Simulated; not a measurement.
# Si_i (6-fold void) (+2) in a 54-atom cell of SiC (F-43m), part 2 of 2

How does the lattice of SiC (F-43m) respond to Si_i (6-fold void) at charge +2, and which states lie at the filling edge? The model is a cell of 54 host atoms with 1 Si put in.

Plane-wave PAW DFT, r2SCAN; relaxation and single points of a defect supercell at fixed charge in a uniform background.

So far. Step 2 (Relaxation, r2SCAN): Among the atoms that came to bonding distance: Si1–Si55 2.39 Å (from 2.83); C2–Si55 1.84 Å (from 2.83); Si7–Si55 2.35 Å (from 2.83).

### 3. Levels and charges at this geometry

Level of this step: plane-wave PAW DFT, r2SCAN; single point of a charged defect supercell on the structure relaxed with r2SCAN; PAW set soft_1.

This run also reports how far each state near the gap is spread, and the spin density at the nuclei.

qp2_M2.point/input.yaml

```yaml
crystal:
  checkpoint: "../qp2_M2.relax.run"
  host: checkpoint
total_charge: 2
basis:
  ecutwfc: 500
  xc_grid: 2
hamiltonian:
  xc: r2scan
  pseudopotentials: { kind: paw, paw: { folder: soft_1 } }
kpoints:
  mp_grid: { grid: [2, 2, 2], shift: [0.5, 0.5, 0.5] }
magnetization:
  spin_polarized: true
  initial_magnetization: 2
  spin_locking: { lock_magnetization: hard }
scf:
  occupations: { method: fixed }
  max_iter: 80
output:
  forces: true
  eigenvalues: true
  charged_corrections:
    epsilon: 7.06
    static_epsilon: 10.43
    defect_position: [0.208333, 0.208333, 0.708333]
  eigenstates: { localisation: true }
  populations: true
  efg: {}
checkpoint:
  read: "../qp2_M2.relax.run"
  write: "../qp2_M2.point.run"
  compress: false
  write_wavefunctions: false
  write_every: 100000
```

Command:

```bash
dft run input.yaml --threads 4 --pin off --max-ram 7536MiB --backend cpu --events-out ev --progress --plain --runs-dir out
```

Numbers of over 12 decimals in the logs are rounded to 6 here.

What it wrote:

```text
[...]
crystal.checkpoint: the structure is that of <dir>, a `relax` run, at its step 12: its result, under r2scan at a charge of 2 e; 55 atoms read, 0 with a starting moment; crystal.structure_sha256 for this input is
[...]
Crystal: 55 atoms, lattice volume = 558.142 Å³
Basis set: ecut = 500 eV, 14163 PW (Γ), exchange–correlation on 144×144×144 points (8 copies of the dense FFT grid, shifted against one another)
Bands: 165, of which v1, the nominal top of the filled ones, is band 109 counted from 1 (108 counted from 0)
Symmetry: 1 space group operations
[...]
k-points: 4 of 8 (time reversal used)
[...]
Stability of the state it starts from, as read at its close in the collinear treatment: not read, because the mixer in use, unlike msr1, does not test its closes by its own steps (another_mixer); its run was given moments
Starting moments: Σ|m| = 2 μB on 55 of 55 sites; this step starts from the density that it was given
[...]
SCF iter   1: F=—  HF=-24718.690514 eV  |F-HF|=—  |Δ(HF+E_count)|=         —  Δρ=3.10e-7 (↑3.10e-7 ↓2.97e-7)  dr2=1.89e-9  dr2_τ=5.43e-12  dr2_m=7.79e-12  M=2.000 μB ∫|m|=2.039 μB  β_m=1.20  ethr=2.75e-12  ⟨swp⟩=3.5  Hψ=3076  notcnv=0
[...]
SCF iter   2: F=-24718.690514 eV  HF=-24718.690514 eV  |F-HF|=2.87e-10  |Δ(HF+E_count)|=  3.09e-10  Δρ=2.38e-7 (↑2.38e-7 ↓2.31e-7)  dr2=1.19e-9  dr2_τ=2.98e-12  dr2_m=1.05e-12  M=2.000 μB ∫|m|=2.039 μB  ethr=1.00e-12  ⟨swp⟩=2.0  Hψ=1855  notcnv=0
SCF 1 converged in 2 iterations: F = -24718.690514 eV  dr2 = 1.19e-9
[...]
this state was not tested for a lower state beside it, because the mixer in use, unlike msr1, does not test its closes by its own steps (another_mixer; see scf.mixing.algorithm and scf.lower_state_search)
SCF converged after 2 iterations
Magnetization: 2.0000 μB (110.0000 up, 108.0000 down)
Absolute magnetization: 2.0428 μB (∫|ρ↑−ρ↓|, with the PAW one-centre terms)
[...]
Per-site moments (μB) at R_I (Å): [(0.014387, 0.749867), (0.012528, 0.758774), (0.013567, 0.773818), [... 52 left out ...]
Free energy (F): -24718.690514 eV
[...]
Internal energy: -24718.690514 eV  (E = F + TS)
E sigma→0 (E₀):  -24718.690514 eV
Fermi energy:    12.079922 (↑ 12.484113, ↓ 9.495298) eV
[...]
--- Forces (eV/Å), atoms counted from 1 ---
  atom   1  Si    -0.00030387     0.00155673     0.00861264
  atom   2  C     -0.01156501    -0.01122882    -0.00975483
  [... 3 atoms left out ...]
  atom   6  C      0.00122482     0.00240396    -0.01166744
  [... 4 atoms left out ...]
  atom  11  Si    -0.01266158    -0.00005449     0.00278184
  atom  12  C     -0.00023798     0.00421135     0.00464143
  [... 10 atoms left out ...]
  atom  23  Si     0.00103684    -0.01006038     0.00275741
  atom  24  C      0.00284142     0.00121299     0.00272768
  [... 2 atoms left out ...]
  atom  27  Si     0.01044387     0.01080624     0.00883281
  atom  28  C     -0.00445368    -0.00461526     0.00535228
  atom  29  Si    -0.01158873    -0.01107685     0.01806633
  [... 25 atoms left out ...]
  atom  55  Si     0.00240150    -0.00509472     0.00986857
  max |Σ_I F_I| component: 5.38e-3 eV/Å
--- PAW observables at the nuclei: V_zz in 10²¹ V/m², potentials from the cell's mean, atoms counted from 1 ---
  [... 2 lines on atoms farther from the defect left out ...]
  atom   2  C  V_zz =    -0.221710   η = 0.6088   by run symmetry: allowed
            electrostatic potential = -417.605185 V   contact ρ = 866.196491 e/Å³   contact ρ_s (e/Å³): all electrons +0.588503, valence +0.555233
  [... 6 lines on atoms farther from the defect left out ...]
  atom   6  C  V_zz =    +0.171411   η = 0.2907   by run symmetry: allowed
[...]
atom  11  Si V_zz =    -5.731445   η = 0.4576   by run symmetry: allowed
[...]
atom  12  C  V_zz =    +0.202210   η = 0.9706   by run symmetry: allowed
[...]
atom  23  Si V_zz =    -5.752165   η = 0.4624   by run symmetry: allowed
[...]
atom  24  C  V_zz =    +0.195786   η = 0.9660   by run symmetry: allowed
[...]
atom  27  Si V_zz =    -0.551583   η = 0.1500   by run symmetry: allowed
[...]
atom  28  C  V_zz =    +0.207439   η = 0.9948   by run symmetry: allowed
[...]
atom  29  Si V_zz =    -6.091526   η = 0.6399   by run symmetry: allowed
[...]
atom  55  Si V_zz =    -0.583487   η = 0.6725   by run symmetry: allowed
[...]
--- Charged-cell corrections in eV (Makov–Payne, q = +2.000 e, ε = 7.060 of the electrons, 10.430 with the ions) ---
[...]
E_corr1          = +1.430985  (monopole, q²α_M/2εL)
  F Makov-Payne    = n/a  (the rows are of the electrons' constant alone; dft place-levels tells what screens the charge)
[...]
--- Band table (eV; the first three rows and the last of 8) ---
[...]
[... further k-points left out ...]
--- Löwdin populations: 55 sites ---
  site symbol       q [e]    m [muB]
     0     Si      2.9087     0.0702
     1      C      4.9307     0.0376
  [... 3 atoms left out ...]
     5      C      4.9526     0.0564
  [... 4 atoms left out ...]
    10     Si      2.9068     0.0680
    11      C      4.9213     0.0273
  [... 10 atoms left out ...]
    22     Si      2.9065     0.0676
    23      C      4.9192     0.0250
  [... 2 atoms left out ...]
    26     Si      2.9089     0.0256
    27      C      4.9666     0.0171
    28     Si      2.9034     0.0577
  [... 25 atoms left out ...]
    54     Si      2.8483     0.1789
  spilling = 0.012034 (of n_electrons = 218.000000)
```

Elapsed: 21 s, on 4 threads of Intel Xeon Gold 6455B (Sapphire Rapids), shared host; peak memory 2.8 GiB.

From eigenstates.tsv, first k-point; energies on the run's zero. The participation number counts the atoms that a state is spread over, of 55; bands count from 0.

| spin | band | energy (eV) | occupation | participation | largest share on | share |
| --- | --- | --- | --- | --- | --- | --- |
| down | 102 | 8.800 | 1.00 | 36.0 | C4 | 0.04 |
| down | 103 | 8.884 | 1.00 | 29.8 | C52 | 0.09 |
| down | 104 | 8.954 | 1.00 | 38.6 | C52 | 0.06 |
| down | 105 | 8.955 | 1.00 | 38.4 | C52 | 0.06 |
| down | 106 | 9.494 | 1.00 | 33.3 | C34 | 0.06 |
| down | 107 | 9.495 | 1.00 | 33.2 | C50 | 0.07 |
| down | 108 | 12.216 | 0.00 | 34.5 | Si55 | 0.07 |
| down | 109 | 12.284 | 0.00 | 44.7 | Si55 | 0.04 |
| down | 110 | 12.288 | 0.00 | 45.1 | Si55 | 0.04 |
| down | 111 | 12.825 | 0.00 | 36.4 | Si55 | 0.08 |
| down | 112 | 13.069 | 0.00 | 44.3 | Si41 | 0.04 |
| up | 104 | 8.932 | 1.00 | 38.3 | C52 | 0.06 |
| up | 105 | 8.935 | 1.00 | 38.5 | C52 | 0.06 |
| up | 106 | 9.471 | 1.00 | 33.0 | C50 | 0.07 |
| up | 107 | 9.473 | 1.00 | 33.1 | C34 | 0.06 |
| up | 108 | 11.822 | 1.00 | 31.4 | Si55 | 0.09 |
| up | 109 | 12.038 | 1.00 | 41.6 | Si55 | 0.05 |
| up | 110 | 12.098 | 0.00 | 43.5 | Si55 | 0.05 |
| up | 111 | 12.580 | 0.00 | 31.2 | Si55 | 0.09 |
| up | 112 | 12.884 | 0.00 | 43.1 | Si3 | 0.05 |
| up | 113 | 12.906 | 0.00 | 42.7 | Si41 | 0.04 |
| up | 114 | 13.269 | 0.00 | 43.9 | Si5 | 0.05 |

Under r2SCAN at the first k-point of a 2×2×2 shifted mesh, the highest filled state is spin up, spread over 42 of 55 atoms, and the lowest empty one, 0.06 eV above it, is spin up, spread over 44 of 55 atoms.

Valence electrons by atom (Löwdin), nearest atoms first, with the excess over far atoms of the same element, which can also hold differences between inequivalent host sites (the log counts sites from 0):

| atom | distance from the centre (Å) | electrons | excess |
| --- | --- | --- | --- |
| Si55 | 0.94 | 2.848 | -0.071 |
| C6 | 1.75 | 4.953 | -0.007 |
| C24 | 1.77 | 4.919 | -0.041 |
| C12 | 1.77 | 4.921 | -0.039 |
| Si29 | 1.97 | 2.903 | -0.016 |
| Si23 | 1.98 | 2.906 | -0.013 |
| Si11 | 1.98 | 2.907 | -0.012 |
| C2 | 2.78 | 4.931 | -0.029 |

The largest moments in the atoms' spheres: Si55 0.04, C6 0.02, Si5 0.02, Si1 0.01, Si41 0.01, Si17 0.01 μB.

Contact couplings A = (2/3) μ0 ge μB gN μN ρs / (2S h), for each element's most abundant magnetic isotope:

| atom | isotope | distance from the centre (Å) | contact spin density (e/Å³) | A (MHz) |
| --- | --- | --- | --- | --- |
| Si55 | 29Si | 0.94 | 1.55 | -102.3 |
| C6 | 13C | 1.75 | 0.828 | 69.0 |
| C2 | 13C | 2.78 | 0.589 | 49.0 |
| C12 | 13C | 1.77 | 0.472 | 39.4 |
| C24 | 13C | 1.77 | 0.444 | 37.0 |
| Si5 | 29Si | 3.62 | 0.523 | -34.4 |
| Si1 | 29Si | 3.01 | 0.377 | -24.8 |
| Si3 | 29Si | 4.75 | 0.335 | -22.0 |
| Si17 | 29Si | 3.62 | 0.334 | -22.0 |
| Si41 | 29Si | 3.62 | 0.333 | -21.9 |

### 4. What came out

* charge: +2
* total moment: 2.00 μB, locked in the input
* energy over the lowest state of this charge, uncorrected: 0.72 eV
* energy gained in the first finished relaxation of this state as set up: 13.27 eV, from the start as set up
* largest displacement from the places given at the start: 0.93 Å
* neighbours of Si55: C 1.84, C 1.84, C 1.84, C 1.85, Si 2.34, Si 2.35, Si 2.35, Si 2.38, Si 2.38, Si 2.39 Å
* highest filled state at the first k-point: spin up, spread over 42 of 55 atoms
* lowest empty state at the first k-point: 0.06 eV above it, spin up, spread over 44 of 55 atoms

**Reading.** At charge +2 the cell relaxes by 13.27 eV from its start (a figure that depends in part on that start) in its first finished relaxation; after the last one (r2SCAN) atoms stand up to 0.93 Å from the places given at the start; at the first k-point the highest filled state is spread over 42 of 55 atoms and the lowest empty one lies 0.06 eV above it. Another run of this charge, with another spin or start, lies 0.72 eV lower under r2SCAN at a 2×2×2 shifted mesh, so this is not the ground state. The energy fell by 13.274 eV from the randomly displaced start; against the sites as typed, Si55 ends farthest off, by 0.93 Å, once the mean shift is taken out. Si55 ends 0.94 Å from where it was put, so the defect's name tells the start alone. Under r2SCAN the spin or a carrier reads as spread out; as far as it is, those hyperfine couplings shrink as the cell grows and aren't those of a centre alone. What this leaves open: r2SCAN makes the gap too small and tends to spread out bound carriers.

[Logs are printed without paths, hosts, clocks, repeated set-up lines and the standing remarks that a program may print on its own settings, such as how far it seeks lower states.]

[Hosts, paths, dates, database ids (printed as entryN), source tags and the programs' standing remarks are cut or masked in the printed files.]

[A defect's name tells the site on which it was built; relaxed atoms can leave that site.]

[For some hosts the program warned that the k-mesh of the response run may be too coarse for force constants and the static dielectric constant; such warnings are not shown here.]
